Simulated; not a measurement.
# CrCl3 bilayer, AB: dipole of the cell against applied field, fitted and tested on a withheld row

System: CrCl3 bilayer, AB, 12 Cl and 4 Cr in the cell. Cell as run: a = 6.023, b = 6.023, c = 26.520 Å, angles 90.0, 90.0, 120.0°, 16 atoms. From the study “CrCl3 bilayer (AB) in a perpendicular field”.

Method: plane-wave DFT, PBE+U-D4, built-in PAW; response to a field along the normal, atoms held. The program's warnings: stability check not made and xc potential rough in thin density. Semilocal functionals give gaps that are too small, and excitons are not included.

Results; the value marked ? is withheld:

```csv
applied field (V/Å),dipole of the cell (e·Å)
-0.05,-0.0705
0,0.0000
0.05,0.0705
0.1,0.1409
0.2,?
0.3,0.4231
```

Fit the rows given and predict the dipole of the cell at applied field = 0.2 V/Å.

**Law.** In a weak field the induced dipole is proportional to the field, so the points should lie on a straight line whose intercept is the permanent dipole. In symbols, p = c0 + c1 F, with dipole of the cell in e·Å.

**Fit.** Least squares on 5 rows: the means are 0.08 for F and 0.1128 for the value; the sums about the means are Sxx = 0.073 and Sxy = 0.10295. So c1 = Sxy/Sxx = 1.41027 and c0 = 0.1128 − c1 × 0.08 = -2.1918e-5.

```csv
applied field (V/Å),computed,fit,computed − fit
-0.05,-0.0705,-0.07054,0.00004
0,0.0000,-0.00002,0.00002
0.05,0.0705,0.07049,0.00001
0.1,0.1409,0.14101,-0.00011
0.3,0.4231,0.42306,0.00004
```

The slope, 1.41 e Å²/V, is the response of the cell; times 14.40 eV Å it is a polarisability volume α of 20.3 Å³. Over the cell's area of 31.41 Å², 4πα/A = 8.12 Å, which in a slab model is d (1 − 1/ε).

**Prediction.** At applied field = 0.2 V/Å the law predicts 0.28203 e·Å. The computed value is 0.2819 e·Å, 0.00013 below the prediction (under 0.1 % of it). The row lies between fitted rows, so this is an interpolation. The miss is 2.5 times the rms residual of the fit, 0.00005.

Wall times in the study that this comes from, which may hold more runs than are used here (PBE+U-D4, spin-polarised, CrCl3, 16 atoms, k-mesh 12×12×1, cutoff 420 eV), all on 4 threads of Arm Neoverse V1, shared host:

| run | runs | wall time |
| --- | --- | --- |
| SCF, bands and DOS | 2 | 7.4 to 7.5 min each |
| SCF and bands | 4 | 7 to 7.1 min each |

[Logs are printed without paths, hosts, clocks, repeated set-up lines and the standing remarks that a program may print on its own settings, such as how far it seeks lower states.]

[Hosts, paths, dates, database ids (printed as entryN), source tags and the programs' standing remarks are cut or masked in the printed files.]

[Maps of the electrostatic potential energy from the program leave out the sawtooth potential of an applied field or a dipole correction, so their vacuum need not be flat; planar profiles and work functions include it.]
